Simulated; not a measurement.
# Au/LiH/Au: the effect of an inserted layer, part 6 of 6

What does a monolayer at the interface do to tunnelling in Au/LiH/Au? Both electrodes are Au fcc(111); the barrier is LiH rock salt(111) (Li and Li faces). In the first transport cell, after relaxation, the nearest pair of electrode and barrier is Au–Li at 2.46 Å, along the normal, at the lower face and Au–Li at 2.46 Å, along the normal, at the upper one. Added layers are forced onto the same net, whatever their own spacing. All share a net of side 2.942 Å, which strains the lower electrode by +0.0 % and the barrier by +3.8 %, against typed lattice constants near PBE's. The first steps treat the bulk electrodes alone.

PBE DFT, plane waves, PAW files (the session's first sound run).

So far, transmission at the Fermi level (a spin, zone mean): step 4 (the open system: T(E), inserted clean, atomic planes in the barrier 9) 0.0246; step 5 (conductance, inserted clean, atomic planes in the barrier 9) 0.0262; step 7 (T(E) of the junction, inserted 1 monolayer of Al at the left face, gap between …) 0.0209; step 8 (conductance on a fine mesh, inserted 1 monolayer of Al at the left face, gap …) 0.0204.

### 9. Relaxing the interfaces, 18 atoms, spin collinear, inserted 1 monolayer of Cr at the left face

This step: PBE DFT, plane waves, PAW files.

System of this step: Au/1 monolayer of Cr/LiH/Au. The cell holds 18 atoms: 8 Au, 1 Cr, 5 Li and 4 H. Its edges and angles: a = 2.942 Å, b = 2.942 Å, c = 47.062 Å, α = 90.0°, β = 90.0°, γ = 120.0°. Vacuum lies along c.

The new interface needs a relaxation of its own, since bond lengths at the faces set the dipole and the overlap. A short slab in vacuum serves: only the barrier and the layers next to it are taken over, and later cells can add or drop layers in the barrier's middle. The dipole correction removes the field that unlike faces would set up across the vacuum.

Contents of input.yaml:

```yaml
crystal:
  lattice:
    - [2.942, 0.0, 0.0]
    - [-1.471, 2.5478467379, 0.0]
    - [0.0, 0.0, 47.0623388498]
  atoms:
    - { symbol: Au, position: [0.0, 0.0, 0.1699873019] }
    - { symbol: Au, position: [0.33333333, 0.66666667, 0.2210159609] }
    - { symbol: Au, position: [0.66666667, 0.33333333, 0.27204462] }
    - { symbol: Au, position: [0.0, 0.0, 0.3230732791] }
    - { symbol: Cr, position: [0.33333333, 0.66666667, 0.370371304], spin: 3.0 }
    - { symbol: Li, position: [0.33333333, 0.66666667, 0.4281669866] }
    - { symbol: H, position: [0.66666667, 0.33333333, 0.4521171746] }
    - { symbol: Li, position: [0.0, 0.0, 0.4760673626] }
    - { symbol: H, position: [0.33333333, 0.66666667, 0.5000175506] }
    - { symbol: Li, position: [0.66666667, 0.33333333, 0.5239677386] }
    - { symbol: H, position: [0.0, 0.0, 0.5479179266] }
    - { symbol: Li, position: [0.33333333, 0.66666667, 0.5718681146] }
    - { symbol: H, position: [0.66666667, 0.33333333, 0.5958183026] }
    - { symbol: Li, position: [0.0, 0.0, 0.6197684906] }
    - { symbol: Au, position: [0.0, 0.0, 0.6769267209] }
    - { symbol: Au, position: [0.33333333, 0.66666667, 0.72795538] }
    - { symbol: Au, position: [0.66666667, 0.33333333, 0.7789840391] }
    - { symbol: Au, position: [0.0, 0.0, 0.8300126981] }
magnetization:
  spin_polarized: true
kpoints:
  mp_grid: { grid: [12, 12, 1] }
scf:
  occupations: { method: fermi_dirac, width: 0.1 }
  max_iter: 150
hamiltonian:
  xc: pbe
efield:
  axis: 3
  dipole_correction: true
relax:
  f_tol: 0.04
  max_steps: 60
output:
  forces: true
```

The run is started by

```
$ dft run input.yaml --threads 4 --pin off --max-ram 10240MiB --backend cpu --events-out ev --progress --plain --runs-dir out
```

Numbers of over 12 decimals in the logs are rounded to 6 here.

Log:

```text
[...]
Crystal: 18 atoms, lattice volume = 352.768 Å³
Basis set: ecut = 420 eV, 6769 PW (Γ), exchange–correlation on 40×40×640 points (8 copies of the dense FFT grid, shifted against one another)
Bands: 113, of which v1, the nominal top of the filled ones, is band 93 counted from 1 (92 counted from 0)
[...]
- { symbol: Li, position: [-3.49514655661166e-17, -1.4391779952674162e-17, 0.622125] }
    - { symbol: Au, position: [-3.49514655661166e-17, -1.4391779952674162e-17, 0.674940] }
    - { symbol: Au, position: [0.333333, 0.666667, 0.727479] }
    - { symbol: Au, position: [0.666667, 0.333333, 0.778072] }
    - { symbol: Au, position: [-3.49514655661166e-17, -1.4391779952674162e-17, 0.829720] }
[key lines of the parts left out:]
SCF converged after 10 iterations
Magnetization: 3.8249 μB (94.4124 up, 90.5876 down)
Free energy (F): -109660.656957 eV
Fermi energy:    7.583987 eV
Dipole field:    D = -0.000167 V/Å  (p = -0.000325 e·Å, saw-weighted, corrected)
Work function:   Φ+ = 5.1882 eV   Φ− = 5.1803 eV
```

The job ended after 3.4 min (4 threads of Arm Neoverse V2, shared host; peak memory 1.8 GiB; 13 min of CPU time).

Step by step:

```tsv
step	energy less that of the first step (eV)	largest force component (eV/Å)
1	0.0000	0.5964
2	-0.0226	0.7252
3	-0.0827	0.1052
4	-0.0846	0.0790
5	-0.0867	0.0198
```

The run keeps the 6 symmetry operations that it works with, so distortions that break them were not tested.

The atoms that moved most (Å):

```tsv
atom	dx	dy	dz	length
H13	0.000	0.000	0.142	0.142
Li14	0.000	0.000	0.111	0.111
Li6	0.000	0.000	-0.098	0.098
Au15	0.000	0.000	-0.094	0.094
H11	0.000	0.000	0.082	0.082
Li12	0.000	0.000	0.052	0.052
H7	0.000	0.000	-0.043	0.043
Au17	0.000	0.000	-0.043	0.043
```

The largest force component on a free atom ends at 0.020 eV/Å. The work functions of the outer faces are 5.18 and 5.19 eV.

### 10. Transmission over a wide range of energy, inserted 1 monolayer of Cr at the left face, gap between the electrodes 16.55 Å

This step: PBE DFT, plane waves, PAW files; ballistic transmission by layer matching between semi-infinite leads.

System of this step: Au/1 monolayer of Cr/LiH/Au. The cell holds 26 atoms: 16 Au, 1 Cr, 5 Li and 4 H. Cell: a = 2.942 Å, b = 2.942 Å, c = 64.204 Å, α = 90.0°, β = 90.0°, γ = 120.0°. Regions: left electrode, 8 atoms (8 Au); barrier, 10 atoms (1 Cr, 5 Li and 4 H); right electrode, 8 atoms (8 Au). Vacuum lies along c.

A wide window again for the changed junction, to set beside the clean one.

Contents of input.yaml:

```yaml
crystal:
  lattice:
    - [2.942, 0.0, 0.0]
    - [-1.471, 2.5478467379, 0.0]
    - [0.0, 0.0, 64.2038563469]
  atoms:
    - { symbol: Au, position: [0.66666667, 0.33333333, 0.1090277189] }
    - { symbol: Au, position: [0.0, 0.0, 0.1463458622] }
    - { symbol: Au, position: [0.33333333, 0.66666667, 0.1836640056] }
    - { symbol: Au, position: [0.66666667, 0.33333333, 0.220982149] }
    - { symbol: Au, position: [0.0, 0.0, 0.2583002924] }
    - { symbol: Au, position: [0.33333333, 0.66666667, 0.2956184357] }
    - { symbol: Au, position: [0.66666667, 0.33333333, 0.3329365791] }
    - { symbol: Au, position: [0.0, 0.0, 0.3708494297] }
    - { symbol: Cr, position: [0.33333333, 0.66666667, 0.4047506135], spin: 3.0 }
    - { symbol: Li, position: [0.33333333, 0.66666667, 0.4461365823] }
    - { symbol: H, position: [0.66666667, 0.33333333, 0.4645455859] }
    - { symbol: Li, position: [0.0, 0.0, 0.4823072949] }
    - { symbol: H, position: [0.33333333, 0.66666667, 0.500641914] }
    - { symbol: Li, position: [0.66666667, 0.33333333, 0.5180548264] }
    - { symbol: H, position: [0.0, 0.0, 0.5367130156] }
    - { symbol: Li, position: [0.33333333, 0.66666667, 0.553814771] }
    - { symbol: H, position: [0.66666667, 0.33333333, 0.5727711261] }
    - { symbol: Li, position: [0.0, 0.0, 0.5898375758] }
    - { symbol: Au, position: [0.0, 0.0, 0.6285514671] }
    - { symbol: Au, position: [0.33333333, 0.66666667, 0.6670634209] }
    - { symbol: Au, position: [0.66666667, 0.33333333, 0.7043815643] }
    - { symbol: Au, position: [0.0, 0.0, 0.7416997076] }
    - { symbol: Au, position: [0.33333333, 0.66666667, 0.779017851] }
    - { symbol: Au, position: [0.66666667, 0.33333333, 0.8163359944] }
    - { symbol: Au, position: [0.0, 0.0, 0.8536541378] }
    - { symbol: Au, position: [0.33333333, 0.66666667, 0.8909722811] }
magnetization:
  spin_polarized: true
kpoints:
  mp_grid: { grid: [12, 12, 1] }
scf:
  occupations: { method: fermi_dirac, width: 0.1 }
  max_iter: 150
hamiltonian:
  xc: pbe
output:
  transmission:
    kmesh: [18, 18]
    e_range: [-3, 3]
    de: 0.1
    leads: [[3, 4], [22, 23]]
  dos: { projected: true, e_range: [-6, 5], de: 0.05 }
  write_potential: true
  write_density: true
  volumetric_format: npy
```

Log:

```text
[...]
Crystal: 26 atoms, lattice volume = 481.257 Å³
Basis set: ecut = 420 eV, 9299 PW (Γ)
Bands: 204, of which v1, the nominal top of the filled ones, is band 169 counted from 1 (168 counted from 0)
Symmetry: 6 space group operations
[...]
k-points: 19 of 144 (time reversal used)
[...]
Starting moments: Σ|m| = 3 μB on 1 of 26 sites
[...]
points     : 37, standing for a mesh of 18 x 18
[...]
channels       : 8.055556e-1 up, 8.055556e-1 down
[...]
slowest decay  : 0.0685 /Å at (0.0556, 0.0000)
[...]
channels       : 8.055556e-1 up, 8.055556e-1 down
[...]
slowest decay  : 0.0645 /Å at (0.0556, 0.0000)
  junction   : crystal 0 to crystal 1, 14.69 to 48.12 Å
    transmission   : 2.222624e-3 up, 3.009872e-2 down
[...]
[key lines of the parts left out:]
SCF converged after 15 iterations
Magnetization: 3.8363 μB (170.4181 up, 166.5819 down)
Free energy (F): -214855.321357 eV
Fermi energy:    11.469384 eV
```

It took 9.6 min on 4 threads; peak memory 4.7 GiB; 37 min of CPU time.

At the Fermi level the transmission is 0.0022 (up) and 0.030 (down), as a zone mean for one spin on this coarse mesh. In the worse lead the potential repeats within 28 meV, which the program flags as too much for a lead, so G carries that doubt.

### 11. Conductance, inserted 1 monolayer of Cr at the left face, gap between the electrodes 16.55 Å

The conductance of the changed junction, on the mesh and energies of the first conductance run.

Edit input.yaml of step 10 so:

```diff
@@ -43,9 +43,5 @@
   transmission:
-    kmesh: [18, 18]
-    e_range: [-3, 3]
-    de: 0.1
+    kmesh: [36, 36]
+    e_range: [-0.26, 0.27]
+    de: 0.0375
     leads: [[3, 4], [22, 23]]
-  dos: { projected: true, e_range: [-6, 5], de: 0.05 }
-  write_potential: true
-  write_density: true
-  volumetric_format: npy
```

Log:

```text
[...]
Crystal: 26 atoms, lattice volume = 481.257 Å³
Basis set: ecut = 420 eV, 9299 PW (Γ)
Bands: 204, of which v1, the nominal top of the filled ones, is band 169 counted from 1 (168 counted from 0)
Symmetry: 6 space group operations
[...]
k-points: 19 of 144 (time reversal used)
[...]
Starting moments: Σ|m| = 3 μB on 1 of 26 sites
[...]
slowest decay  : 0.0688 /Å at (0.0556, 0.0000)
[...]
filled         : 68.3 meV under the level at which it is neutral
    channels       : 7.893519e-1 up, 7.893519e-1 down
[...]
slowest decay  : 0.0649 /Å at (0.0556, 0.0000)
  junction   : crystal 0 to crystal 1, 14.69 to 48.12 Å
    transmission   : 2.487386e-3 up, 2.913895e-2 down
[...]
resistance     : 6.1090e-2 Ω µm² beyond half of each lead's own
[key lines of the parts left out:]
SCF converged after 15 iterations
Magnetization: 3.8363 μB (170.4181 up, 166.5819 down)
Free energy (F): -214855.321357 eV
Fermi energy:    11.469384 eV
```

Run time: 12 min. Hardware: 4 threads; peak memory 3.7 GiB; 43 min of CPU time.

Each spin. The transmission, zone mean by energy, zero at the Fermi level:

```tsv
energy (eV)	transmission, up	transmission, down
-0.260	0.00141	0.00598
-0.223	0.00159	0.00752
-0.185	0.00171	0.00883
-0.147	0.00185	0.0103
-0.110	0.00200	0.0125
-0.072	0.00217	0.0161
-0.035	0.00233	0.0218
0.003	0.00249	0.0291
0.040	0.00261	0.0357
0.077	0.00265	0.0390
0.115	0.00270	0.0400
0.152	0.00271	0.0398
0.190	0.00279	0.0401
0.228	0.00357	0.0410
0.265	0.00850	0.0415
```

G = 1.6e13 S/m² (1/G = 0.0632 Ω µm²), 0.59 times the clean junction. The largest error estimate is 32 %, from the leads' potential steps. In the worse lead the potential repeats within 28 meV, which the program flags as too much for a lead, so G carries that doubt.

### 12. The runs side by side

This step: Conductance with and without an inserted layer.

No new run: the results side by side.

Ladder, by row:

```tsv
level	run	G (S/m²)	resistance beyond half of each lead's own (Ω µm²)	core seconds
clean	converged	2.68e13	0.0361	352.1
1 monolayer of Al at the left face	converged	2.11e13	0.04617	478.1
1 monolayer of Cr at the left face	converged	1.58e13	0.06109	2596
```

### 13. The same cell, other settings

This step: PBE DFT, plane waves, PAW files; ballistic transmission by layer matching between semi-infinite leads; changed: output.transmission.temperature = 0.5.

System of this step: Au/LiH/Au. The cell holds 25 atoms: 16 Au, 5 Li and 4 H. Its edges and angles: a = 2.942 Å, b = 2.942 Å, c = 61.835 Å, α = 90.0°, β = 90.0°, γ = 120.0°. Regions: left electrode, 8 atoms (8 Au); barrier, 9 atoms (5 Li and 4 H); right electrode, 8 atoms (8 Au). Vacuum lies along c.

This run repeats an earlier one, its twin (the spectrum run, 9 atomic planes between the electrodes, clean), with one setting changed (output.transmission.temperature; files written aside). The setting was drawn as a possible misstep, on purpose. Where the input is shown as a difference, that is against the step before, not the twin.

Contents of input.yaml:

```yaml
crystal:
  lattice:
    - [2.942, 0.0, 0.0]
    - [-1.471, 2.5478467379, 0.0]
    - [0.0, 0.0, 61.8352664678]
  atoms:
    - { symbol: Au, position: [0.66666667, 0.33333333, 0.113204008] }
    - { symbol: Au, position: [0.0, 0.0, 0.1519516168] }
    - { symbol: Au, position: [0.33333333, 0.66666667, 0.1906992256] }
    - { symbol: Au, position: [0.66666667, 0.33333333, 0.2294468345] }
    - { symbol: Au, position: [0.0, 0.0, 0.2681944433] }
    - { symbol: Au, position: [0.33333333, 0.66666667, 0.3069420521] }
    - { symbol: Au, position: [0.66666667, 0.33333333, 0.3456896609] }
    - { symbol: Au, position: [0.0, 0.0, 0.3857368071] }
    - { symbol: Li, position: [0.0, 0.0, 0.425595954] }
    - { symbol: H, position: [0.33333333, 0.66666667, 0.4437346822] }
    - { symbol: Li, position: [0.66666667, 0.33333333, 0.4628191904] }
    - { symbol: H, position: [0.0, 0.0, 0.4812804382] }
    - { symbol: Li, position: [0.33333333, 0.66666667, 0.500000484] }
    - { symbol: H, position: [0.66666667, 0.33333333, 0.5187205431] }
    - { symbol: Li, position: [0.0, 0.0, 0.5371817947] }
    - { symbol: H, position: [0.33333333, 0.66666667, 0.5562663795] }
    - { symbol: Li, position: [0.66666667, 0.33333333, 0.5744050699] }
    - { symbol: Au, position: [0.66666667, 0.33333333, 0.6142639699] }
    - { symbol: Au, position: [0.0, 0.0, 0.6543103391] }
    - { symbol: Au, position: [0.33333333, 0.66666667, 0.6930579479] }
    - { symbol: Au, position: [0.66666667, 0.33333333, 0.7318055567] }
    - { symbol: Au, position: [0.0, 0.0, 0.7705531655] }
    - { symbol: Au, position: [0.33333333, 0.66666667, 0.8093007744] }
    - { symbol: Au, position: [0.66666667, 0.33333333, 0.8480483832] }
    - { symbol: Au, position: [0.0, 0.0, 0.886795992] }
kpoints:
  mp_grid: { grid: [12, 12, 1] }
scf:
  occupations: { method: fermi_dirac, width: 0.1 }
  max_iter: 150
hamiltonian:
  xc: pbe
output:
  transmission:
    kmesh: [18, 18]
    e_range: [-2.5, 2.5]
    de: 0.1
    leads: [[3, 4], [21, 22]]
    temperature: 0.5
  dos: { projected: true, e_range: [-6, 5], de: 0.05 }
  write_potential: true
  write_density: true
  volumetric_format: npy
```

Log:

```text
Error: invalid value for `output.transmission.temperature`: must be finite and ≥ 1.2; got 0.5 K
```

It took 0.04 s on 4 threads; peak memory 0.09 GiB.

The input was rejected at the start.

The program's message: “Error: invalid value for `output.transmission.temperature`: must be finite and ≥ 1.2; got 0.5 K”

The change that led to it: output.transmission.temperature = 0.5.

### 14. What came out

```
conductance, clean                              : 2.7e13 S/m²
conductance, 1 monolayer of Al at the left face : 2.1e13 S/m²
conductance, 1 monolayer of Cr at the left face : 1.6e13 S/m²
```

What this shows: With 1 monolayer of Al at the left face the conductance is 0.79 times that of the clean junction, a change inside the error estimates. With 1 monolayer of Cr at the left face the conductance is 0.59 times that of the clean junction. The program's largest error estimate on these conductances is 50 %, from the leads' distance from neutrality, in the run that gave 2.1e13 S/m². In 1 of these 3 runs a lead's potential steps by more than 25 meV, which the program flags as too much. No spin-orbit coupling, phonons, disorder or image charges enter; the interfaces are ordered, one cell wide and lattice-matched by strain. Semilocal gaps are too small, which can bring a band edge of the barrier nearer to the Fermi level than it is.

[Logs are printed without paths, hosts, clocks, repeated set-up lines and the standing remarks that a program may print on its own settings, such as how far it seeks lower states.]

[Hosts, paths, dates, database ids (printed as entryN), source tags and the programs' standing remarks are cut or masked in the printed files.]
